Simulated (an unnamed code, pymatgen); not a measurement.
**Powder pattern of LaBeSi**

```cif
data_sample
_cell_length_a 4.10812
_cell_length_b 4.10812
_cell_length_c 6.73720
_cell_angle_alpha 90.0000
_cell_angle_beta 90.0000
_cell_angle_gamma 90.0000
_space_group_name_H-M_alt 'P4/nmm'
_space_group_IT_number 129
loop_
_space_group_symop_operation_xyz
  'x,y,z'
  '-y+1/2,x+1/2,z'
  '-x,-y,z'
  'y+1/2,-x+1/2,z'
  'x+1/2,-y+1/2,-z'
  '-y,-x,-z'
  '-x+1/2,y+1/2,-z'
  'y,x,-z'
  '-x+1/2,-y+1/2,-z'
  'y,-x,-z'
  'x+1/2,y+1/2,-z'
  '-y,x,-z'
  '-x,y,z'
  'y+1/2,x+1/2,z'
  'x,-y,z'
  '-y+1/2,-x+1/2,z'
loop_
_atom_site_label
_atom_site_type_symbol
_atom_site_fract_x
_atom_site_fract_y
_atom_site_fract_z
_atom_site_occupancy
  La1 La 0.500000 0.000000 0.67875 1
  Si1 Si 0.500000 0.000000 0.18556 1
  Be1 Be 0.500000 0.500000 0.000000 1
```

The structure is made up (other elements in a known structure type) and was relaxed with DFT (PBEsol) in that symmetry; it need not be stable.

Give the powder pattern for neutrons of λ = 2.41 Å, 2θ from 10° to 80° (lines of intensity 0.5 or more; isotropic B of 1.2 Å² (La), 1.34 Å² (Si) and 2.42 Å² (Be)).

| 2θ (°) | d (Å) | I | hkl |
| --- | --- | --- | --- |
| 20.606 | 6.7372 | 32.0 | 001 |
| 40.187 | 3.5075 | 13.7 | 101 |
| 49.016 | 2.9049 | 8.5 | 110 |
| 53.710 | 2.6675 | 54.1 | 111 |
| 55.110 | 2.6048 | 51.9 | 102 |
| 64.901 | 2.2457 | 14.7 | 003 |
| 66.426 | 2.1999 | 100.0 | 112 |
| 71.838 | 2.0541 | 72.5 | 200 |
| 75.657 | 1.9648 | 9.6 | 201 |

The strongest lines are 112 at 66.43°, 200 at 71.84° and 111 at 53.71°. These are simulated lines (pymatgen; kinematic powder neutron diffraction, constant wavelength, bound coherent scattering lengths of natural elements, Lorentz factor 1/(sin² θ cos θ), nuclear scattering alone).

Intensity goes as |F|² × multiplicity × Lorentz factor, with F = Σ b exp(−B s²) × Σ exp 2πi(hx + ky + lz) over the elements, s = sin θ/λ (b in fm):

| hkl | s (Å⁻¹) | La: b·T × phase sum | Si: b·T × phase sum | Be: b·T × phase sum | abs F | m | L | I |
| --- | --- | --- | --- | --- | --- | --- | --- | --- |
| 112 | 0.227 | 7.74 × (1.25) | 3.87 × (1.38) | 6.87 × (2.00) | 28.8 | 8 | 4.0 | 100.0 |
| 101 | 0.143 | 8.04 × (0.00+1.80i) | 4.04 × (0.00-1.84i) | 7.42 × (0.00) | 7.1 | 8 | 9.0 | 13.7 |
| 201 | 0.254 | 7.62 × (-0.87) | 3.80 × (0.79) | 6.66 × (2.00) | 9.7 | 8 | 3.4 | 9.6 |

For 112, |F| is 78 % of what all atoms in phase would give; for 101 it is 18 %.

Measured cost of the runs behind these results (LaBeSi), all on 4 threads of Arm Neoverse V1, shared host:

| program | run | level | atoms | k-mesh | cutoff | wall time |
| --- | --- | --- | --- | --- | --- | --- |
| pymatgen | neutron powder pattern | – | – | – | – | 1.8 s |
| unnamed code | cell relaxation | PBEsol | 6 | 7×7×4 | 420 eV | 15 s |

[Logs are printed without paths, hosts, clocks, repeated set-up lines and the standing remarks that a program may print on its own settings, such as how far it seeks lower states.]

[A formula made up here can match a known compound.]
